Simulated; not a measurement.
# 3-layer 2H-CrOSe (2H stacking) in a perpendicular field, part 2 of 3

Wanted: the out-of-plane response of the 3-layer 2H-CrOSe (2H stacking). A positive field points along +c.

Plane-wave DFT, r2SCAN-D4, built-in PAW.

So far. Step 2 (Relaxing the slab): The lattice constant a goes from 2.927 to 2.900 Å.

### Step 3. Atoms held, field 0

A sawtooth potential applies the field, turning back in the middle of the vacuum. With the dipole correction the typed value is the field outside the slab. The induced dipole is small, so the SCF threshold is tight.

The cell differs from the one that the last finished run ended in (c 59.412 → 31.735 Å).

The input, input.yaml:

```yaml
crystal:
  lattice:
    - [2.8996917722, 0.0, 0.0]
    - [-1.4498458861, 2.5112067379, 0.0]
    - [0.0, 0.0, 31.7350599376]
  atoms:
    - { symbol: Se, position: [0.3333333333, 0.6666666667, 0.2835980149] }
    - { symbol: Cr, position: [0.0, 0.0, 0.33687902] }
    - { symbol: O, position: [0.3333333333, 0.6666666667, 0.3689153814] }
    - { symbol: Se, position: [0.0, 0.0, 0.45738569] }
    - { symbol: Cr, position: [0.3333333333, 0.6666666667, 0.51076288] }
    - { symbol: O, position: [0.0, 0.0, 0.5429544595] }
    - { symbol: Se, position: [0.3333333333, 0.6666666667, 0.6315126397] }
    - { symbol: Cr, position: [0.0, 0.0, 0.6854469074] }
    - { symbol: O, position: [0.3333333333, 0.6666666667, 0.7164019851] }
kpoints:
  mp_grid: { grid: [18, 18, 1] }
  band_path:
    path: [[0, 0, 0], [0.5, 0, 0], [0.33333333, 0.33333333, 0], [0, 0, 0]]
    npoints: 16
hamiltonian:
  xc: r2scan
  dispersion: d4
scf:
  occupations: { method: fermi_dirac, width: 0.05 }
  convergence: { dr2_threshold: 1.0e-10 }
efield:
  axis: 3
  dipole_correction: true
  ramp_position: 0.97
  ramp_width: 0.06
  amplitude: 0
output:
  dos: { projected: true, e_range: [-6, 5] }
  bader: true
  write_potential: true
  write_density: true
  volumetric_format: npy
  elf: true
```

Run with:

```sh
dft run input.yaml --threads 4 --pin off --max-ram 12288MiB --backend cpu --events-out ev --progress --plain --runs-dir out
```

Numbers of over 12 decimals in the logs are rounded to 6 here.

The program printed:

```text
[...]
Crystal: 9 atoms, lattice volume = 231.086 Å³
Basis set: ecut = 500 eV, 5791 PW (Γ), exchange–correlation on 96×96×960 points (64 copies of the dense FFT grid, shifted against one another)
Bands: 65, of which v1, the nominal top of the filled ones, is band 54 counted from 1 (53 counted from 0)
Symmetry: 6 space group operations
[...]
k-points: 37 of 324 (time reversal used)
[...]
SCF iter   1: F=—  HF=-28289.291065 eV  |F-HF|=—  |Δ(HF+E_count)|=         —  Δρ=2.50e-2  dr2=4.17e0  dr2_τ=2.78e-1  ethr=1.77e-3  p=-0.135 e·Å  D=-1.06e-1 V/Å  ΔV_dip=3.36 eV  dr2_dipole=1.91e0  V_vac-E_F(+/−)=6.57/3.21 eV  ⟨swp⟩=9.2  Hψ=10448  notcnv=0
efield: sawtooth ramp at fractional position 0.9700 (set: `efield.ramp_position`, or a place that a band, a saddle search or an elastic batch's reference lends), width 0.0600; the density the first Hamiltonian is built on has a dipole p = -0.135 e·Å; the dipole correction subtracts the counter field D = -1.06e-1 V/Å, which shifts the + side's vacuum level by +3.36 eV against the − side's; the planar-averaged density in the ramp window peaks in size at 2.6e-5 e/Å³
[...]
SCF iter   2: F=—  HF=-28291.690864 eV  |F-HF|=—  |Δ(HF+E_count)|=    2.40e0  Δρ=8.92e-2  dr2=4.10e1  dr2_τ=6.06e-1  ethr=1.77e-3  p=-0.130 e·Å  D=-1.01e-1 V/Å  ΔV_dip=3.22 eV  dr2_dipole=7.80e0  V_vac-E_F(+/−)=7.11/3.89 eV  ⟨swp⟩=3.3  Hψ=5424  notcnv=0  defer=51  recentre
[...]
SCF iter  16: F=-28289.276528 eV  HF=-28289.276528 eV  |F-HF|=4.07e-9  |Δ(HF+E_count)|=   2.50e-9  Δρ=1.30e-7  dr2=7.48e-11  dr2_τ=3.66e-12  ethr=1.00e-12  p=-0.118 e·Å  D=-9.22e-2 V/Å  ΔV_dip=2.92 eV  dr2_dipole=2.27e-11  V_vac-E_F(+/−)=6.82/3.90 eV  ⟨swp⟩=8.7  Hψ=7231  notcnv=0
[...]
SCF 1 converged in 16 iterations: F = -28289.276528 eV  dr2 = 7.48e-11
[...]
NSCF: frozen V_eff on 49 k-points
efield: sawtooth ramp at fractional position 0.9700 (kept from the solve that this one continues, or follows in the run), width 0.0600; the density the first Hamiltonian is built on has a dipole p = -0.118 e·Å; the dipole correction subtracts the counter field D = -9.22e-2 V/Å, which shifts the + side's vacuum level by +2.92 eV against the − side's; the planar-averaged density in the ramp window peaks in size at 2.3e-6 e/Å³
[...]
SCF converged after 16 iterations
Free energy (F): -28289.276528 eV
[...]
Internal energy: -28289.253291 eV  (E = F + TS)
E sigma→0 (E₀):  -28289.264910 eV
Entropy (-TS):   -0.023238 eV (-2.582 meV/atom)
Fermi energy:    4.021829 eV
Dipole field:    D = -0.092151 V/Å  (p = -0.117682 e·Å, saw-weighted, corrected)
Work function:   Φ+ = 6.8206 eV   Φ− = 3.8962 eV
Levels:          The Fermi level and band energies are counted from a zero that moves with the ramp; work functions are not
[...]
--- Band table (eV; the first three rows and the last of 37) ---
  k-point 0: bands = [... 50 lower, 2.5928, 3.9886, 4.0909, 4.3170, 5.5268, 5.5268, 5.5934, 5.5934, ... 7 higher]
  k-point 1: bands = [... 50 lower, 2.5568, 3.9388, 4.0289, 4.2667, 5.5083, 5.5394, 5.5752, 5.6069, ... 7 higher]
  k-point 2: bands = [... 50 lower, 2.4637, 3.7705, 3.8439, 4.1080, 5.4493, 5.5341, 5.5504, 5.6231, ... 7 higher]
  k-point 36: bands = [... 50 lower, 1.4557, 2.7619, 2.8835, 2.9281, 3.9339, 4.0459, 4.0766, 5.1006, ... 7 higher]
--- Bader charges: 9 sites ---
  site symbol  charge [e]  shift [e]
     0     Se     -0.4278     0.0012
     1     Cr      1.3845     0.0001
     2      O     -1.0537     0.0011
     3     Se     -0.3289     0.0013
     4     Cr      1.3813     0.0001
     5      O     -1.0528     0.0012
     6     Se     -0.3228     0.0013
     7     Cr      1.4130     0.0002
     8      O     -0.9928     0.0015
  estimated error of the sums over rays = 4.8e-4 e
```

The job ended after 83 s (4 threads of Arm Neoverse V1, shared host; peak memory 1.6 GiB; 5.5 min of CPU time).

Numbers from this step:

| Property | Result |
| --- | --- |
| energy at zero smearing | -28289.2649 eV |
| work function, upper face | 6.821 eV |
| work function, lower face | 3.896 eV |
| dipole along the normal | -0.1177 e·Å |
| step between the vacuum levels | 2.924 eV |

Running mean over a fixed 2.5 Å (it still follows the layers) of the planar mean; the ramp of the sawtooth is left out. The electron's electrostatic potential energy less the Fermi level by z:

```tsv
z (Å)	electron's electrostatic potential energy less the Fermi level (eV)
4	3.90
5	3.89
6	3.85
7	2.89
8	-1.70
9	-6.27
10	-10.1
11	-9.21
12	-3.34
13	-0.0620
14	-3.50
15	-8.64
16	-10.1
17	-6.81
18	-0.646
19	-0.958
20	-5.63
21	-9.81
22	-9.18
23	-2.97
24	4.34
25	6.76
26	6.82
27	6.82
28	6.82
```

The density of states has structure finer than the step of the table below, so its rows give means over 0.2 eV, whole bins alone (the curve runs from -6 to 1.99 eV). Peaks (eV: height): -4.87: 24.9, -4.76: 28.4, -3.05: 14.7, -2.80: 20.0, -1.09: 17.2, 0.31: 19.1, 1.77: 14.6.

The density of states by energy, zero at the Fermi level; means over each step:

```tsv
energy (eV)	density of states (states/eV a cell)
-5.8	4.88
-5.6	7.38
-5.4	6.79
-5.2	7.81
-5.0	8.08
-4.8	19.7
-4.6	7.20
-4.4	3.28
-4.2	2.89
-4.0	2.36
-3.8	2.21
-3.6	3.62
-3.4	4.17
-3.2	5.66
-3.0	7.98
-2.8	8.09
-2.6	6.21
-2.4	3.14
-2.2	4.06
-2.0	5.52
-1.8	4.39
-1.6	2.10
-1.4	0.474
-1.2	9.53
-1.0	9.71
-0.8	4.97
-0.6	1.76
-0.4	1.40
-0.2	1.23
0.0	2.56
0.2	6.78
0.4	10.0
0.6	9.35
0.8	11.9
1.0	7.59
1.2	4.14
1.4	4.10
1.6	10.6
1.8	12.6
```

Projected DOS per atom over height of the atomic layer and energy from the Fermi level. Layers: Se Cr O Se Cr O Se Cr O from below.

Ten even steps from '0' (0.01 states/eV) to '9' (3.42 states/eV), each cell a mean:
```
151162193
052041010
020130140
270280170
170160060
020010010
000000000
010010041
081091040
010000010
020130130
120120110
110110321
222532321
311200100
201100100
100100100
100101102
128139139
114113224
224113112
001112112
```
Columns: height of the atomic layer (Å) from 9 to 22.7 (not evenly spaced); rows upwards: energy from the Fermi level (eV) from -5.96 to 1.96.

Electronic bands along the path, in eV, zero at the Fermi level:

```tsv
point	band 51	band 52	band 53	band 54	band 55	band 56	band 57	band 58
Γ	-1.43	-0.03	0.07	0.30	1.50	1.50	1.57	1.57
halfway	-1.80	-1.03	-0.92	-0.66	0.52	0.69	0.79	1.19
M	-1.72	-1.25	-1.16	-0.87	0.28	0.42	0.49	0.53
halfway	-2.65	-1.11	-1.00	-0.86	0.08	0.20	0.23	0.86
K	-2.57	-1.26	-1.14	-1.09	-0.09	0.02	0.05	1.08
halfway	-2.50	-1.06	-0.96	-0.74	0.38	0.53	0.62	0.90
Γ	-1.43	-0.03	0.07	0.30	1.50	1.50	1.57	1.57
```

ELF in the ca plane at fractional y = 0.667, with atoms of Se and O and Cr within 0.2 Å of it. It is the smooth field of the valence electrons, not physical close to the nuclei.

Values, 5 rows by 16 columns, each cell a mean:
```
0.00 0.00 0.00 0.01 0.08 0.28 0.28 0.17 0.09 0.04 0.60 0.72 0.45 0.35 0.59 0.07
0.00 0.00 0.00 0.03 0.36 0.63 0.56 0.15 0.40 0.19 0.44 0.67 0.34 0.22 0.41 0.15
0.00 0.00 0.00 0.20 0.79 0.68 0.62 0.31 0.73 0.56 0.10 0.32 0.42 0.59 0.09 0.39
0.00 0.00 0.01 0.25 0.83 0.60 0.54 0.35 0.64 0.62 0.05 0.22 0.49 0.71 0.07 0.43
0.00 0.00 0.00 0.08 0.56 0.74 0.66 0.19 0.62 0.33 0.31 0.58 0.31 0.26 0.27 0.23
```
Columns run along c (16.0 Å, from fractional 0.10 to 0.60 of the cell), rows up along a (2.9 Å). Atoms in or near the plane, at fractional coordinates: Se at (0.28, 0.33), O at (0.37, 0.33), Cr at (0.51, 0.33).

Valence density in the ca plane at fractional y = 0.667, with atoms of Se and O and Cr within 0.2 Å of it. It is the smooth field of the valence electrons, not physical close to the nuclei.

Ten steps, logarithmic in the rise over the least value, from '0' (0 e/Å³) to '9' (29 e/Å³), each cell a mean:
```
00000000000000011111221100000122221111221000
00000000000000011111221100000122221111221000
00000000000000122221112211000112211222110000
00000000000001356421123442000011113564110001
00000000000002489631125663100001125886200001
00000000000002589731125664100001125886200001
00000000000001356421123542000011123664100001
00000000000001122221112211000112211222110000
```
Columns run along c (16.0 Å, from fractional 0.10 to 0.60 of the cell), rows up along a (2.9 Å). Atoms in or near the plane, at fractional coordinates: Se at (0.28, 0.33), O at (0.37, 0.33), Cr at (0.51, 0.33).

Electrostatic potential energy in the ca plane at fractional y = 0.667, with atoms of Se and O and Cr within 0.2 Å of it. With pseudopotentials it is smooth inside the atoms' cores, unlike the true potential.

Ten even steps from '0' (-36 eV) to '9' (9 eV), each cell a mean:
```
99999999999999999988888655799999975467888899
99999999999999999998888645799999975457888889
99999999999999999876567767889999986677755789
99999999999999999754546888535999998887311379
99999999999999999656755887101799999885000158
99999999999999999656755887100799999885000058
99999999999999999745546888424999998886200379
99999999999999999875567777889999987677655789
```
Columns run along c (16.0 Å, from fractional 0.06 to 0.56 of the cell; values clipped at the 3rd and 97th percentile), rows up along a (2.9 Å). Atoms in or near the plane, at fractional coordinates: Se at (0.28, 0.33), O at (0.37, 0.33), Cr at (0.51, 0.33).

The work function of the upper face is 6.82 eV.

### Step 4. Single point, field 0.1 V/Å

input.yaml: that of step 3 with these lines changed.

```diff
@@ -29,8 +29,6 @@
   dipole_correction: true
-  ramp_position: 0.97
-  ramp_width: 0.06
-  amplitude: 0
+  ramp_position: 0.9483
+  ramp_width: 0.0863
+  amplitude: 0.1
 output:
-  dos: { projected: true, e_range: [-6, 5] }
-  bader: true
   write_potential: true
@@ -38,2 +36 @@
   volumetric_format: npy
-  elf: true
```

The program printed:

```text
[...]
Crystal: 9 atoms, lattice volume = 231.086 Å³
Basis set: ecut = 500 eV, 5791 PW (Γ), exchange–correlation on 96×96×960 points (64 copies of the dense FFT grid, shifted against one another)
Bands: 65, of which v1, the nominal top of the filled ones, is band 54 counted from 1 (53 counted from 0)
Symmetry: 6 space group operations
[...]
k-point 0: bands = [... 50 lower, 2.6178, 4.0093, 4.1132, 4.3481, 5.5472, 5.5472, 5.6157, 5.6157, ... 7 higher]
  k-point 1: bands = [... 50 lower, 2.5817, 3.9593, 4.0512, 4.2976, 5.5287, 5.5598, 5.5976, 5.6292, ... 7 higher]
  k-point 2: bands = [... 50 lower, 2.4886, 3.7907, 3.8663, 4.1382, 5.4694, 5.5564, 5.5707, 5.6454, ... 7 higher]
  k-point 36: bands = [... 50 lower, 1.4848, 2.7807, 2.9058, 2.9536, 3.9535, 4.0682, 4.1022, 5.1201, ... 7 higher]
[key lines of the parts left out:]
SCF converged after 19 iterations
Free energy (F): -28289.267864 eV
Fermi energy:    4.044097 eV
Dipole field:    D = -0.043527 V/Å  (p = -0.055587 e·Å, saw-weighted, corrected)
```

It took 69 s on 4 threads; peak memory 1.6 GiB.

The dipole is -0.0556 e·Å, 0.0621 e·Å from its value without field.

### Step 5. Atoms held, field -0.1 V/Å

input.yaml: that of step 4 with these lines changed.

```diff
@@ -31,3 +31,3 @@
   ramp_width: 0.0863
-  amplitude: 0.1
+  amplitude: -0.1
 output:
```

The program printed:

```text
[...]
Crystal: 9 atoms, lattice volume = 231.086 Å³
Basis set: ecut = 500 eV, 5791 PW (Γ), exchange–correlation on 96×96×960 points (64 copies of the dense FFT grid, shifted against one another)
Bands: 65, of which v1, the nominal top of the filled ones, is band 54 counted from 1 (53 counted from 0)
Symmetry: 6 space group operations
[...]
k-point 0: bands = [... 50 lower, 2.6175, 4.0176, 4.1183, 4.3356, 5.5560, 5.5560, 5.6207, 5.6207, ... 7 higher]
  k-point 1: bands = [... 50 lower, 2.5814, 3.9680, 4.0563, 4.2854, 5.5375, 5.5686, 5.6025, 5.6342, ... 7 higher]
  k-point 2: bands = [... 50 lower, 2.4885, 3.7999, 3.8711, 4.1273, 5.4789, 5.5615, 5.5798, 5.6504, ... 7 higher]
  k-point 36: bands = [... 50 lower, 1.4761, 2.7927, 2.9107, 2.9522, 3.9639, 4.0733, 4.1007, 5.1307, ... 7 higher]
[key lines of the parts left out:]
SCF converged after 16 iterations
Free energy (F): -28289.291401 eV
Fermi energy:    4.049152 eV
Dipole field:    D = -0.140768 V/Å  (p = -0.179769 e·Å, saw-weighted, corrected)
```

It took 63 s on 4 threads; peak memory 1.6 GiB.

The dipole is -0.180 e·Å, -0.0621 e·Å from its value without field.

### Step 6. Atoms held, field 0.5 V/Å

input.yaml: that of step 5 with these lines changed.

```diff
@@ -29,5 +29,5 @@
   dipole_correction: true
-  ramp_position: 0.9483
-  ramp_width: 0.0863
-  amplitude: -0.1
+  ramp_position: 0.8969
+  ramp_width: 0.1893
+  amplitude: 0.5
 output:
```

The program printed:

```text
[...]
Crystal: 9 atoms, lattice volume = 231.086 Å³
Basis set: ecut = 500 eV, 5791 PW (Γ), exchange–correlation on 96×96×960 points (64 copies of the dense FFT grid, shifted against one another)
Bands: 65, of which v1, the nominal top of the filled ones, is band 54 counted from 1 (53 counted from 0)
Symmetry: 6 space group operations
[...]
k-point 0: bands = [... 50 lower, 2.6124, 3.9866, 4.0970, 4.3665, 5.5242, 5.5242, 5.5997, 5.5997, ... 7 higher]
  k-point 1: bands = [... 50 lower, 2.5761, 3.9363, 4.0352, 4.3151, 5.5057, 5.5367, 5.5816, 5.6131, ... 7 higher]
  k-point 2: bands = [... 50 lower, 2.4828, 3.7667, 3.8506, 4.1534, 5.4444, 5.5401, 5.5472, 5.6293, ... 7 higher]
  k-point 36: bands = [... 50 lower, 1.4961, 2.7515, 2.8899, 2.9503, 3.9273, 4.0519, 4.0990, 5.0924, ... 7 higher]
[key lines of the parts left out:]
SCF converged after 23 iterations
Free energy (F): -28289.295360 eV
Fermi energy:    4.027913 eV
Dipole field:    D = 0.151261 V/Å  (p = 0.193170 e·Å, saw-weighted, corrected)
```

The job ended after 84 s (4 threads; peak memory 1.6 GiB; 5.5 min of CPU time).

The dipole is 0.193 e·Å, 0.311 e·Å from its value without field.

### Step 7. Atoms held, field -0.3 V/Å

input.yaml: that of step 6 with these lines changed.

```diff
@@ -29,6 +29,8 @@
   dipole_correction: true
-  ramp_position: 0.8969
-  ramp_width: 0.1893
-  amplitude: 0.5
+  ramp_position: 0.9461
+  ramp_width: 0.0909
+  amplitude: -0.3
 output:
+  dos: { projected: true, e_range: [-6, 5] }
+  bader: true
   write_potential: true
@@ -36 +38,2 @@
   volumetric_format: npy
+  elf: true
```

The program printed:

```text
[...]
Crystal: 9 atoms, lattice volume = 231.086 Å³
Basis set: ecut = 500 eV, 5791 PW (Γ), exchange–correlation on 96×96×960 points (64 copies of the dense FFT grid, shifted against one another)
Bands: 65, of which v1, the nominal top of the filled ones, is band 54 counted from 1 (53 counted from 0)
Symmetry: 6 space group operations
[...]
--- Bader charges: 9 sites ---
  site symbol  charge [e]  shift [e]
     0     Se     -0.4158     0.0012
     1     Cr      1.3846     0.0001
     2      O     -1.0539     0.0011
     3     Se     -0.3288     0.0013
     4     Cr      1.3812     0.0001
     5      O     -1.0530     0.0012
     6     Se     -0.3225     0.0013
     7     Cr      1.4109     0.0002
     8      O     -1.0028     0.0015
  estimated error of the sums over rays = 4.8e-4 e
[key lines of the parts left out:]
SCF converged after 19 iterations
Free energy (F): -28289.339765 eV
Fermi energy:    4.052706 eV
Dipole field:    D = -0.237935 V/Å  (p = -0.303858 e·Å, saw-weighted, corrected)
```

The job ended after 86 s (4 threads; peak memory 1.6 GiB; 5.7 min of CPU time).

The dipole is -0.304 e·Å, -0.186 e·Å from its value without field.

### Step 8. Response, atoms held

This step: plane-wave DFT, r2SCAN-D4, built-in PAW; response to a field along the normal, atoms held.

The dipoles give the slope, and the difference of two potentials shows where the field is screened.

Numbers from this step:

```yaml
equivalent_conductor_thickness_p_eps_0ae: 15.43 Å
distance_between_the_outer_atoms: 13.74 Å
```

The dipole of the cell by applied field:

```tsv
applied field (V/Å)	dipole of the cell (e·Å)
-0.300	-0.304
-0.100	-0.180
0.000	-0.118
0.100	-0.0556
0.500	0.193
```

Local field over the applied field, running mean. From the potentials at -0.1 and 0.1 V/Å; running mean over 2.5 Å. Table of local field over applied field by z:

```tsv
z (Å)	local field over applied field
4.5	0.999
5.0	0.996
5.5	0.987
6.0	0.962
6.5	0.898
7.0	0.775
7.5	0.608
8.0	0.428
8.5	0.251
9.0	0.116
9.5	0.0518
10.0	0.0211
10.5	0.0107
11.0	0.0131
11.5	0.0133
12.0	0.00371
12.5	0.00525
13.0	0.00459
13.5	0.00524
14.0	0.00423
14.5	0.00245
15.0	0.00126
15.5	6.7e-4
16.0	0.00108
16.5	0.00248
17.0	0.00487
17.5	0.00740
18.0	0.00901
18.5	0.00869
19.0	0.00673
19.5	0.00219
20.0	5.4e-4
20.5	0.00386
21.0	0.0104
21.5	0.0362
22.0	0.101
22.5	0.225
23.0	0.393
23.5	0.579
24.0	0.752
24.5	0.889
25.0	0.964
25.5	0.990
26.0	0.998
26.5	0.999
27.0	1.000
27.5	1.000
```

The induced electron density oscillates, so the rows of the table below give means over windows of 1 Å about each position, cut where the curve ends. Its maxima inside the range that stand out by 2 % of the span (Å: e/Å³ per V/Å): 7.9: 0.00369, 10.7: 0.00201, 11.4: 3.5e-4, 20.4: 1.3e-4, 21.4: 3.2e-4, 22.1: 4.7e-4, 22.7: -0.00128. Its minima: 10.3: -0.00130, 11.1: -8.7e-4, 12.3: -1.0e-4, 21.0: -6.1e-4, 21.7: -5.1e-4, 22.5: -0.00270, 23.3: -0.00411.

Electrons, planar mean, per unit field. The induced electron density by z; means over each step:

z (Å), induced electron density (e/Å³ per V/Å) and a bar from the least value:
```
        5    0.00002 ###############
        6    0.00021 ################
        7    0.00151 ######################
        8    0.00298 ##############################
        9    0.00092 ###################
       10   -0.00052 ############
       11    0.00037 ################
       12    0.00001 ###############
       13   -0.00002 ##############
       14    0.00004 ###############
       15    0.00001 ###############
       16    0.00000 ###############
       17   -0.00003 ##############
       18   -0.00005 ##############
       19    0.00007 ###############
       20    0.00007 ###############
       21   -0.00019 ##############
       22   -0.00057 ############
       23   -0.00281 
       24   -0.00184 #####
       25   -0.00018 ##############
       26   -0.00001 ##############
       27    0.00000 ###############
```

By hand: between -0.1 and 0.1 V/Å the dipole changes by 0.1242 e·Å, a slope of 0.6209 e·Å²/V. A perfect conductor of thickness t has p = ε₀AEt, so t = 180.95 × 0.6209 / 7.282 = 15.43 Å (e/ε₀ = 180.95 V·Å, A in Å²).

The induced dipole is that of a conductor 15.43 Å thick.

(Part 2 of 3 ends here.)

[Logs are printed without paths, hosts, clocks, repeated set-up lines and the standing remarks that a program may print on its own settings, such as how far it seeks lower states.]

[Hosts, paths, dates, database ids (printed as entryN), source tags and the programs' standing remarks are cut or masked in the printed files.]

[Maps of the electrostatic potential energy from the program leave out the sawtooth potential of an applied field or a dipole correction, so their vacuum need not be flat; planar profiles and work functions include it.]

[The density of states shown here was stored with 400 of the rows of the run's finer table, so its peaks can read low, often by over a quarter, or be missed, and its means over a window can be off by a tenth or more.]
